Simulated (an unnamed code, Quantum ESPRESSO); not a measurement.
# Ballistic transmission: Fe chain with one atom pushed 1.0 Å aside at constant bond length, part 2 of 5

How well does the junction conduct in the ballistic limit? It is: Fe chain with one atom pushed 1.0 Å aside at constant bond length.

Quantum ESPRESSO 7.5; plane-wave DFT, PBEsol, GBRV ultrasoft pseudopotentials; cross-check by the unnamed code with PAW datasets.

So far. Step 2 (Ground state): The run needed 28 iterations to bring the estimated error under 1e-07 Ry; the largest force on any atom, held or free, is 0.47 eV/Å. The cell keeps a moment of 36.0 μB.

### Step 3. Transmission with pwcond.x, spin up

Level of this step: transmission by pwcond, lead and junction from one cell; plane-wave DFT, PBEsol, GBRV ultrasoft pseudopotentials (Quantum ESPRESSO).

prefixt takes both regions from one run: the lead from 0 to bdl, the scattering region from bdl to bds (units of alat). ikind = 1 puts the same lead on both sides. The program's T_tot counts both spins in a run without spin; the tables below give T per spin.

The input, cond_up.in:

```
&inputcond
  outdir = './out'
  prefixt = 'scf'
  tran_file = 'cond_up.dat'
  bdl = 0.6026666667
  bds = 3.2524590640
  ikind = 1
  ewind = 4.0
  epsproj = 1e-05
  nz1 = 7
  iofspin = 1
  energy0 = 2.0
  denergy = -0.1
/
1
  0.00000000 0.00000000 1.00000000
41
```

Run with:

```sh
$ OMP_NUM_THREADS=1 mpirun -n 4 pwcond.x -in cond_up.in > cond_up.out
```

The log of the run:

```text
[banner, memory and clock lines left out]
Program PWCOND v.7.5 starts

          URL

     ./out/scf.save/

     IMPORTANT: XC functional enforced from input :
     Exchange-correlation= PBESOL
                           (   1   4  10   8   0   0   0)
     Any further DFT definition will be discarded
     Please, verify this is what you really want

     Check: negative core charge=   -0.000017

     negative rho (up, down):  1.168E-03 1.783E-04
     Reading collected, re-writing distributed wavefunctions

===== INPUT FILE containing all the regions =====

     GEOMETRY:

     lattice parameter (alat)  =      14.1729  a.u.
     the volume                =    9259.6001 (a.u.)^3
     the cross section         =     200.8724 (a.u.)^2
     l of the unit cell        =       3.2525 (alat)
     number of atoms/cell      =           11
     number of atomic types    =            1

     crystal axes: (cart. coord. in units of alat)
               a(1) = (  1.0000  0.0000  0.0000 )
               a(2) = (  0.0000  1.0000  0.0000 )
               a(3) = (  0.0000  0.0000  3.2525 )

   Cartesian axes

     site n.     atom                  positions (alat units)
          1        Fe     tau(  1)=(  0.5000  0.5000  3.2525  )
          2        Fe     tau(  2)=(  0.5000  0.5000  0.3013  )
          3        Fe     tau(  3)=(  0.5000  0.5000  0.6027  )
          4        Fe     tau(  4)=(  0.5000  0.5000  0.9040  )
          5        Fe     tau(  5)=(  0.5000  0.5000  1.2053  )
          6        Fe     tau(  6)=(  0.6333  0.5000  1.4756  )
          7        Fe     tau(  7)=(  0.5000  0.5000  1.7458  )
          8        Fe     tau(  8)=(  0.5000  0.5000  2.0471  )
          9        Fe     tau(  9)=(  0.5000  0.5000  2.3485  )
         10        Fe     tau( 10)=(  0.5000  0.5000  2.6498  )
         11        Fe     tau( 11)=(  0.5000  0.5000  2.9511  )

     nr1s                      =           54
     nr2s                      =           54
     nr3s                      =          180
     nr1sx                     =           54
     nr2sx                     =           54
     nr3sx                     =          180
     nr1                       =           60
     nr2                       =           60
     nr3                       =          192
     nr1x                      =           60
     nr2x                      =           60
     nr3x                      =          192

 _______________________________
  Radii of nonlocal spheres:

     type       ibeta     ang. mom.          radius (alat units)
       Fe         1         0                    0.1169
       Fe         2         0                    0.1169
       Fe         3         1                    0.1169
       Fe         4         1                    0.1169
       Fe         5         2                    0.1169
       Fe         6         2                    0.1169
----- General information -----

--- T calc. with identical leads (ikind=1) ---

         LSDA calculations, spin index =     1

     nrx                       =           54
     nry                       =           54
     nz1                       =            7

     energy0               =         2.0E+00
     denergy               =        -1.0E-01
     nenergy               =         41
     ecut2d                =         3.4E+01
     ewind                 =         4.0E+00
     epsproj               =         1.0E-05

     number of k_|| points=    1
                       cryst. coord.
        k(    1) = (   0.0000000   0.0000000), wk =   1.0000000
----- Information about left/right lead -----

     nocros                   =           18
     noins                    =           18
     norb                     =           54
     norbf                    =          180
     nrz                      =           33

      iorb      type   ibeta   ang. mom.   m       position (alat)
        1        1       1        0        1   taunew(   1)=(  0.5000  0.5000  0.0000)
        2        1       2        0        1   taunew(   2)=(  0.5000  0.5000  0.0000)
        3        1       3        1        1   taunew(   3)=(  0.5000  0.5000  0.0000)
        4        1       3        1        2   taunew(   4)=(  0.5000  0.5000  0.0000)
        5        1       3        1        3   taunew(   5)=(  0.5000  0.5000  0.0000)
        6        1       4        1        1   taunew(   6)=(  0.5000  0.5000  0.0000)
        7        1       4        1        2   taunew(   7)=(  0.5000  0.5000  0.0000)
        8        1       4        1        3   taunew(   8)=(  0.5000  0.5000  0.0000)
        9        1       5        2        1   taunew(   9)=(  0.5000  0.5000  0.0000)
       10        1       5        2        2   taunew(  10)=(  0.5000  0.5000  0.0000)
       11        1       5        2        3   taunew(  11)=(  0.5000  0.5000  0.0000)
       12        1       5        2        4   taunew(  12)=(  0.5000  0.5000  0.0000)
       13        1       5        2        5   taunew(  13)=(  0.5000  0.5000  0.0000)
       14        1       6        2        1   taunew(  14)=(  0.5000  0.5000  0.0000)
       15        1       6        2        2   taunew(  15)=(  0.5000  0.5000  0.0000)
       16        1       6        2        3   taunew(  16)=(  0.5000  0.5000  0.0000)
       17        1       6        2        4   taunew(  17)=(  0.5000  0.5000  0.0000)
       18        1       6        2        5   taunew(  18)=(  0.5000  0.5000  0.0000)
       19        1       1        0        1   taunew(  19)=(  0.5000  0.5000  0.3013)
       20        1       2        0        1   taunew(  20)=(  0.5000  0.5000  0.3013)
       21        1       3        1        1   taunew(  21)=(  0.5000  0.5000  0.3013)
       22        1       3        1        2   taunew(  22)=(  0.5000  0.5000  0.3013)
       23        1       3        1        3   taunew(  23)=(  0.5000  0.5000  0.3013)
       24        1       4        1        1   taunew(  24)=(  0.5000  0.5000  0.3013)
       25        1       4        1        2   taunew(  25)=(  0.5000  0.5000  0.3013)
       26        1       4        1        3   taunew(  26)=(  0.5000  0.5000  0.3013)
       27        1       5        2        1   taunew(  27)=(  0.5000  0.5000  0.3013)
       28        1       5        2        2   taunew(  28)=(  0.5000  0.5000  0.3013)
       29        1       5        2        3   taunew(  29)=(  0.5000  0.5000  0.3013)
       30        1       5        2        4   taunew(  30)=(  0.5000  0.5000  0.3013)
       31        1       5        2        5   taunew(  31)=(  0.5000  0.5000  0.3013)
       32        1       6        2        1   taunew(  32)=(  0.5000  0.5000  0.3013)
[...]
-0.2135389   0.0000054   1.9000000

 to transmit
 Band j to band i transmissions and reflections:
    j         i     |T_ij|^2    |R_ij|^2

    1 -->     1     0.52809     0.00458
    1 -->     2     0.46344     0.00389
    1 -->     3     0.00000     0.00000
   Total T_j, R_j =    0.99153  0.00847

    2 -->     1     0.46415     0.00389
    2 -->     2     0.52952     0.00244
    2 -->     3     0.00000     0.00000
   Total T_j, R_j =    0.99367  0.00633

    3 -->     1     0.00000     0.00000
    3 -->     2     0.00000     0.00000
    3 -->     3     0.99979     0.00021
   Total T_j, R_j =    0.99979  0.00021

          E-Ef(ev), T =    1.9000000   2.9849910
---  E-Ef =    1.8000000  k =    0.0000000   0.0000000
---  ie =          3  ik =          1
 Nchannels of the left tip =            3
 Right moving states:
   k1(2pi/a)   k2(2pi/a)   E-Ef (eV)
  -0.1751688  -0.0000055   1.8000000
   0.1910405   0.0000155   1.8000000
   0.1919136   0.0000055   1.8000000
 Left moving states:
   k1(2pi/a)   k2(2pi/a)   E-Ef (eV)
   0.1751688  -0.0000055   1.8000000
  -0.1910405   0.0000155   1.8000000
  -0.1919136   0.0000055   1.8000000

 to transmit
 Band j to band i transmissions and reflections:
    j         i     |T_ij|^2    |R_ij|^2

    1 -->     1     0.49563     0.01497
    1 -->     2     0.48126     0.00813
    1 -->     3     0.00000     0.00000
   Total T_j, R_j =    0.97690  0.02310

    2 -->     1     0.48408     0.00811
    2 -->     2     0.50091     0.00690
    2 -->     3     0.00000     0.00000
   Total T_j, R_j =    0.98499  0.01501

    3 -->     1     0.00000     0.00000
    3 -->     2     0.00000     0.00000
    3 -->     3     0.99991     0.00009
   Total T_j, R_j =    0.99991  0.00009

          E-Ef(ev), T =    1.8000000   2.9617941
[... further energies and points left out ...]
---  E-Ef =   -1.8000000  k =    0.0000000   0.0000000
---  ie =         39  ik =          1
 Nchannels of the left tip =            4
 Right moving states:
   k1(2pi/a)   k2(2pi/a)   E-Ef (eV)
  -0.2780141   0.0000216  -1.8000000
  -0.2783859   0.0000079  -1.8000000
  -0.3296455  -0.0000170  -1.8000000
  -0.3296455  -0.0000170  -1.8000000
 Left moving states:
   k1(2pi/a)   k2(2pi/a)   E-Ef (eV)
   0.2780140   0.0000216  -1.8000000
   0.2783859   0.0000079  -1.8000000
  -0.4329537   0.0000047  -1.8000000
  -0.4329537   0.0000047  -1.8000000

 to transmit
 Band j to band i transmissions and reflections:
    j         i     |T_ij|^2    |R_ij|^2

    1 -->     1     0.81141     0.03187
    1 -->     2     0.00000     0.00000
    1 -->     3     0.03513     0.04819
    1 -->     4     0.05611     0.01730
   Total T_j, R_j =    0.90265  0.09735

    2 -->     1     0.00000     0.00000
    2 -->     2     0.91079     0.08921
    2 -->     3     0.00000     0.00000
    2 -->     4     0.00000     0.00000
   Total T_j, R_j =    0.91079  0.08921

    3 -->     1     0.03918     0.01730
    3 -->     2     0.00000     0.00000
    3 -->     3     0.87223     0.04809
    3 -->     4     0.02125     0.00196
   Total T_j, R_j =    0.93266  0.06734

    4 -->     1     0.05218     0.04821
    4 -->     2     0.00000     0.00000
    4 -->     3     0.03132     0.05832
    4 -->     4     0.76193     0.04805
   Total T_j, R_j =    0.84543  0.15457

          E-Ef(ev), T =   -1.8000000   3.5915203
---  E-Ef =   -1.9000000  k =    0.0000000   0.0000000
---  ie =         40  ik =          1
 Nchannels of the left tip =            4
 Right moving states:
   k1(2pi/a)   k2(2pi/a)   E-Ef (eV)
  -0.3041604   0.0000215  -1.9000000
  -0.3045026   0.0000079  -1.9000000
  -0.3545102  -0.0000181  -1.9000000
   0.4097392   0.0000057  -1.9000000
 Left moving states:
   k1(2pi/a)   k2(2pi/a)   E-Ef (eV)
   0.3041603   0.0000215  -1.9000000
   0.3045026   0.0000078  -1.9000000
   0.3545101  -0.0000181  -1.9000000
  -0.4097391   0.0000058  -1.9000000

 to transmit
 Band j to band i transmissions and reflections:
    j         i     |T_ij|^2    |R_ij|^2

    1 -->     1     0.78426     0.03373
    1 -->     2     0.00000     0.00000
    1 -->     3     0.05018     0.06005
    1 -->     4     0.06694     0.00485
   Total T_j, R_j =    0.90138  0.09862

    2 -->     1     0.00000     0.00000
    2 -->     2     0.89939     0.10060
    2 -->     3     0.00000     0.00000
    2 -->     4     0.00000     0.00000
   Total T_j, R_j =    0.89940  0.10060

    3 -->     1     0.04623     0.06006
    3 -->     2     0.00000     0.00000
    3 -->     3     0.69395     0.07831
    3 -->     4     0.07539     0.04606
   Total T_j, R_j =    0.81557  0.18443

    4 -->     1     0.06982     0.00485
    4 -->     2     0.00000     0.00000
    4 -->     3     0.06857     0.04610
    4 -->     4     0.80888     0.00177
   Total T_j, R_j =    0.94727  0.05273

          E-Ef(ev), T =   -1.9000000   3.5636158
---  E-Ef =   -2.0000000  k =    0.0000000   0.0000000
---  ie =         41  ik =          1
 Nchannels of the left tip =            4
 Right moving states:
   k1(2pi/a)   k2(2pi/a)   E-Ef (eV)
  -0.3299912   0.0000214  -2.0000000
  -0.3303055   0.0000078  -2.0000000
  -0.3840583   0.0000181  -2.0000000
   0.3840593   0.0000180  -2.0000000
 Left moving states:
   k1(2pi/a)   k2(2pi/a)   E-Ef (eV)
   0.3299911   0.0000214  -2.0000000
   0.3303055   0.0000078  -2.0000000
  -0.3840583   0.0000181  -2.0000000
   0.3840593   0.0000180  -2.0000000

 to transmit
 Band j to band i transmissions and reflections:
    j         i     |T_ij|^2    |R_ij|^2

    1 -->     1     0.76483     0.03969
    1 -->     2     0.00000     0.00000
    1 -->     3     0.05346     0.00117
    1 -->     4     0.08849     0.05237
   Total T_j, R_j =    0.90678  0.09322

    2 -->     1     0.00000     0.00000
    2 -->     2     0.89075     0.10925
    2 -->     3     0.00000     0.00000
    2 -->     4     0.00000     0.00000
   Total T_j, R_j =    0.89075  0.10925

    3 -->     1     0.02827     0.05229
    3 -->     2     0.00000     0.00000
    3 -->     3     0.55509     0.07865
    3 -->     4     0.15475     0.13095
   Total T_j, R_j =    0.73811  0.26189

    4 -->     1     0.09046     0.00116
    4 -->     2     0.00000     0.00000
    4 -->     3     0.13951     0.01116
    4 -->     4     0.67921     0.07849
   Total T_j, R_j =    0.90918  0.09082

          E-Ef(ev), T =   -2.0000000   3.4448290
   T_tot     2.00000      0.29949E+01
   T_tot     1.90000      0.29850E+01
   T_tot     1.80000      0.29618E+01
   T_tot     1.70000      0.29430E+01
   T_tot     1.60000      0.28808E+01
   T_tot     1.50000      0.27565E+01
   T_tot     1.40000      0.24228E+01
   T_tot     1.30000      0.86048E-01
   T_tot     1.20000      0.88995E-01
   T_tot     1.10000      0.35930E+00
   T_tot     1.00000      0.55106E+00
   T_tot     0.90000      0.66923E+00
   T_tot     0.80000      0.74479E+00
   T_tot     0.70000      0.79585E+00
   T_tot     0.60000      0.83213E+00
   T_tot     0.50000      0.85899E+00
   T_tot     0.40000      0.87959E+00
   T_tot     0.30000      0.89592E+00
   T_tot     0.20000      0.90929E+00
   T_tot     0.10000      0.92060E+00
   T_tot    -0.00000      0.93049E+00
   T_tot    -0.10000      0.93944E+00
   T_tot    -0.20000      0.94778E+00
   T_tot    -0.30000      0.95573E+00
   T_tot    -0.40000      0.96344E+00
   T_tot    -0.50000      0.97096E+00
   T_tot    -0.60000      0.97831E+00
   T_tot    -0.70000      0.98538E+00
   T_tot    -0.80000      0.99201E+00
   T_tot    -0.90000      0.99767E+00
   T_tot    -1.00000      0.99963E+00
   T_tot    -1.10000      0.93270E+00
   T_tot    -1.20000      0.26523E+01
   T_tot    -1.30000      0.31358E+01
   T_tot    -1.40000      0.33505E+01
   T_tot    -1.50000      0.33395E+01
   T_tot    -1.60000      0.35395E+01
   T_tot    -1.70000      0.35916E+01
   T_tot    -1.80000      0.35915E+01
   T_tot    -1.90000      0.35636E+01
   T_tot    -2.00000      0.34448E+01

Note: The following floating-point exceptions are signalling: IEEE_UNDERFLOW_FLAG
Note: The following floating-point exceptions are signalling: IEEE_UNDERFLOW_FLAG
Note: The following floating-point exceptions are signalling: IEEE_UNDERFLOW_FLAG
Note: The following floating-point exceptions are signalling: IEEE_UNDERFLOW_FLAG
```

Hardware: 4 MPI ranks of Arm Neoverse V2, shared host.

Read from the output:

```
lead channels, spin up                   : 1
transmission at the Fermi level, spin up : 0.9305
```

Per spin. The open channels, up by energy, zero at the Fermi level:

energy (eV), open channels, up and a bar from the least value:
```
    -2.00       4.00 ##############################
    -1.90       4.00 ##############################
    -1.80       4.00 ##############################
    -1.70       4.00 ##############################
    -1.60       4.00 ##############################
    -1.50       4.00 ##############################
    -1.40       4.00 ##############################
    -1.20       4.00 ##############################
    -1.10       1.00 
    -1.00       1.00 
    -0.90       1.00 
    -0.80       1.00 
    -0.70       1.00 
    -0.60       1.00 
    -0.50       1.00 
    -0.40       1.00 
    -0.30       1.00 
    -0.20       1.00 
    -0.10       1.00 
     0.00       1.00 
     0.10       1.00 
     0.20       1.00 
     0.30       1.00 
     0.40       1.00 
     0.50       1.00 
     0.60       1.00 
     0.70       1.00 
     0.80       1.00 
     0.90       1.00 
     1.00       1.00 
     1.10       1.00 
     1.20       1.00 
     1.40       3.00 ####################
     1.50       3.00 ####################
     1.60       3.00 ####################
     1.70       3.00 ####################
     1.80       3.00 ####################
     1.90       3.00 ####################
     2.00       3.00 ####################
```

Per spin. The transmission, up by energy, zero at the Fermi level:

| energy (eV) | transmission, up |
| --- | --- |
| -2.00 | 3.44 |
| -1.90 | 3.56 |
| -1.80 | 3.59 |
| -1.70 | 3.59 |
| -1.60 | 3.54 |
| -1.50 | 3.34 |
| -1.40 | 3.35 |
| -1.20 | 2.65 |
| -1.10 | 0.933 |
| -1.00 | 1.000 |
| -0.90 | 0.998 |
| -0.80 | 0.992 |
| -0.70 | 0.985 |
| -0.60 | 0.978 |
| -0.50 | 0.971 |
| -0.40 | 0.963 |
| -0.30 | 0.956 |
| -0.20 | 0.948 |
| -0.10 | 0.939 |
| 0.00 | 0.930 |
| 0.10 | 0.921 |
| 0.20 | 0.909 |
| 0.30 | 0.896 |
| 0.40 | 0.880 |
| 0.50 | 0.859 |
| 0.60 | 0.832 |
| 0.70 | 0.796 |
| 0.80 | 0.745 |
| 0.90 | 0.669 |
| 1.00 | 0.551 |
| 1.10 | 0.359 |
| 1.20 | 0.0890 |
| 1.40 | 2.42 |
| 1.50 | 2.76 |
| 1.60 | 2.88 |
| 1.70 | 2.94 |
| 1.80 | 2.96 |
| 1.90 | 2.98 |
| 2.00 | 2.99 |

At no point does T exceed the number of channels. That doesn't clear the run: at some energies its lead has fewer channels than the second code's.

### Step 4. The open system, spin down

cond_dn.in, as its differences from the input of step 3:

```diff
@@ -3,3 +3,3 @@
   prefixt = 'scf'
-  tran_file = 'cond_up.dat'
+  tran_file = 'cond_dn.dat'
   bdl = 0.6026666667
@@ -10,3 +10,3 @@
   nz1 = 7
-  iofspin = 1
+  iofspin = 2
   energy0 = 2.0
```

Run with:

```sh
$ OMP_NUM_THREADS=1 mpirun -n 4 pwcond.x -in cond_dn.in > cond_dn.out
```

The log of the run:

```text
[banner, memory and clock lines left out]
Program PWCOND v.7.5 starts
[citation notice left out]

[...]
./out/scf.save/

[...]
negative rho (up, down):  1.168E-03 1.783E-04
     Reading collected, re-writing distributed wavefunctions

===== INPUT FILE containing all the regions =====

     GEOMETRY:

     lattice parameter (alat)  =      14.1729  a.u.
     the volume                =    9259.6001 (a.u.)^3
     the cross section         =     200.8724 (a.u.)^2
     l of the unit cell        =       3.2525 (alat)
[...]
T_tot    -0.30000      0.35780E+01
   T_tot    -0.40000      0.35670E+01
   T_tot    -0.50000      0.35502E+01
   T_tot    -0.60000      0.34456E+01
   T_tot    -0.70000      0.31822E+01
   T_tot    -0.80000      0.18419E+01
   T_tot    -0.90000      0.18943E+01
   T_tot    -1.00000      0.16396E+01
   T_tot    -1.10000      0.15362E+01
   T_tot    -1.20000      0.12965E+01
   T_tot    -1.30000      0.98640E+00
   T_tot    -1.40000      0.99967E+00
   T_tot    -1.50000      0.99987E+00
   T_tot    -1.60000      0.99942E+00
   T_tot    -1.70000      0.99911E+00
   T_tot    -1.80000      0.99892E+00
   T_tot    -1.90000      0.99871E+00
   T_tot    -2.00000      0.99834E+00

[...]
```

Hardware: 4 MPI ranks.

Read from the output:

* lead channels, spin down: 5
* transmission at the Fermi level, spin down: 3.452

Per spin. Open channels, down against energy, zero at the Fermi level:

energy (eV), open channels, down and a bar from the least value:
```
    -2.00       1.00 
    -1.80       1.00 
    -1.60       1.00 
    -1.40       1.00 
    -1.20       3.00 ############
    -1.00       3.00 ############
    -0.90       3.00 ############
    -0.70       4.00 ##################
    -0.50       4.00 ##################
    -0.30       4.00 ##################
    -0.10       5.00 ########################
     0.00       5.00 ########################
     0.10       3.00 ############
     0.30       6.00 ##############################
     0.50       6.00 ##############################
     0.70       6.00 ##############################
     0.90       5.00 ########################
     1.00       4.00 ##################
     1.20       4.00 ##################
     1.40       4.00 ##################
     1.60       4.00 ##################
     1.80       3.00 ############
     2.00       3.00 ############
```

Per spin. The transmission, down by energy, zero at the Fermi level:

energy (eV), transmission, down and a bar from the least value:
```
    -2.00       1.00 
    -1.80       1.00 
    -1.60       1.00 
    -1.40       1.00 
    -1.20       1.30 ###
    -1.00       1.64 ######
    -0.90       1.89 ########
    -0.70       3.18 ####################
    -0.50       3.55 #######################
    -0.30       3.58 #######################
    -0.10       3.46 ######################
     0.00       3.45 ######################
     0.10       1.82 #######
     0.30       4.23 #############################
     0.50       4.32 ##############################
     0.70       3.57 #######################
     0.90       2.98 ##################
     1.00       2.67 ###############
     1.20       2.61 ###############
     1.40       2.60 ##############
     1.60       2.43 #############
     1.80       1.95 #########
     2.00       2.47 #############
```

[end of part 2 of 5]

[Logs are printed without paths, hosts, clocks, repeated set-up lines and the standing remarks that a program may print on its own settings, such as how far it seeks lower states.]

[Hosts, paths, dates, database ids (printed as entryN), source tags and the programs' standing remarks are cut or masked in the printed files.]

[Maps of the electrostatic potential energy from the unnamed code leave out the sawtooth potential of an applied field or a dipole correction, so their vacuum need not be flat; planar profiles and work functions include it.]
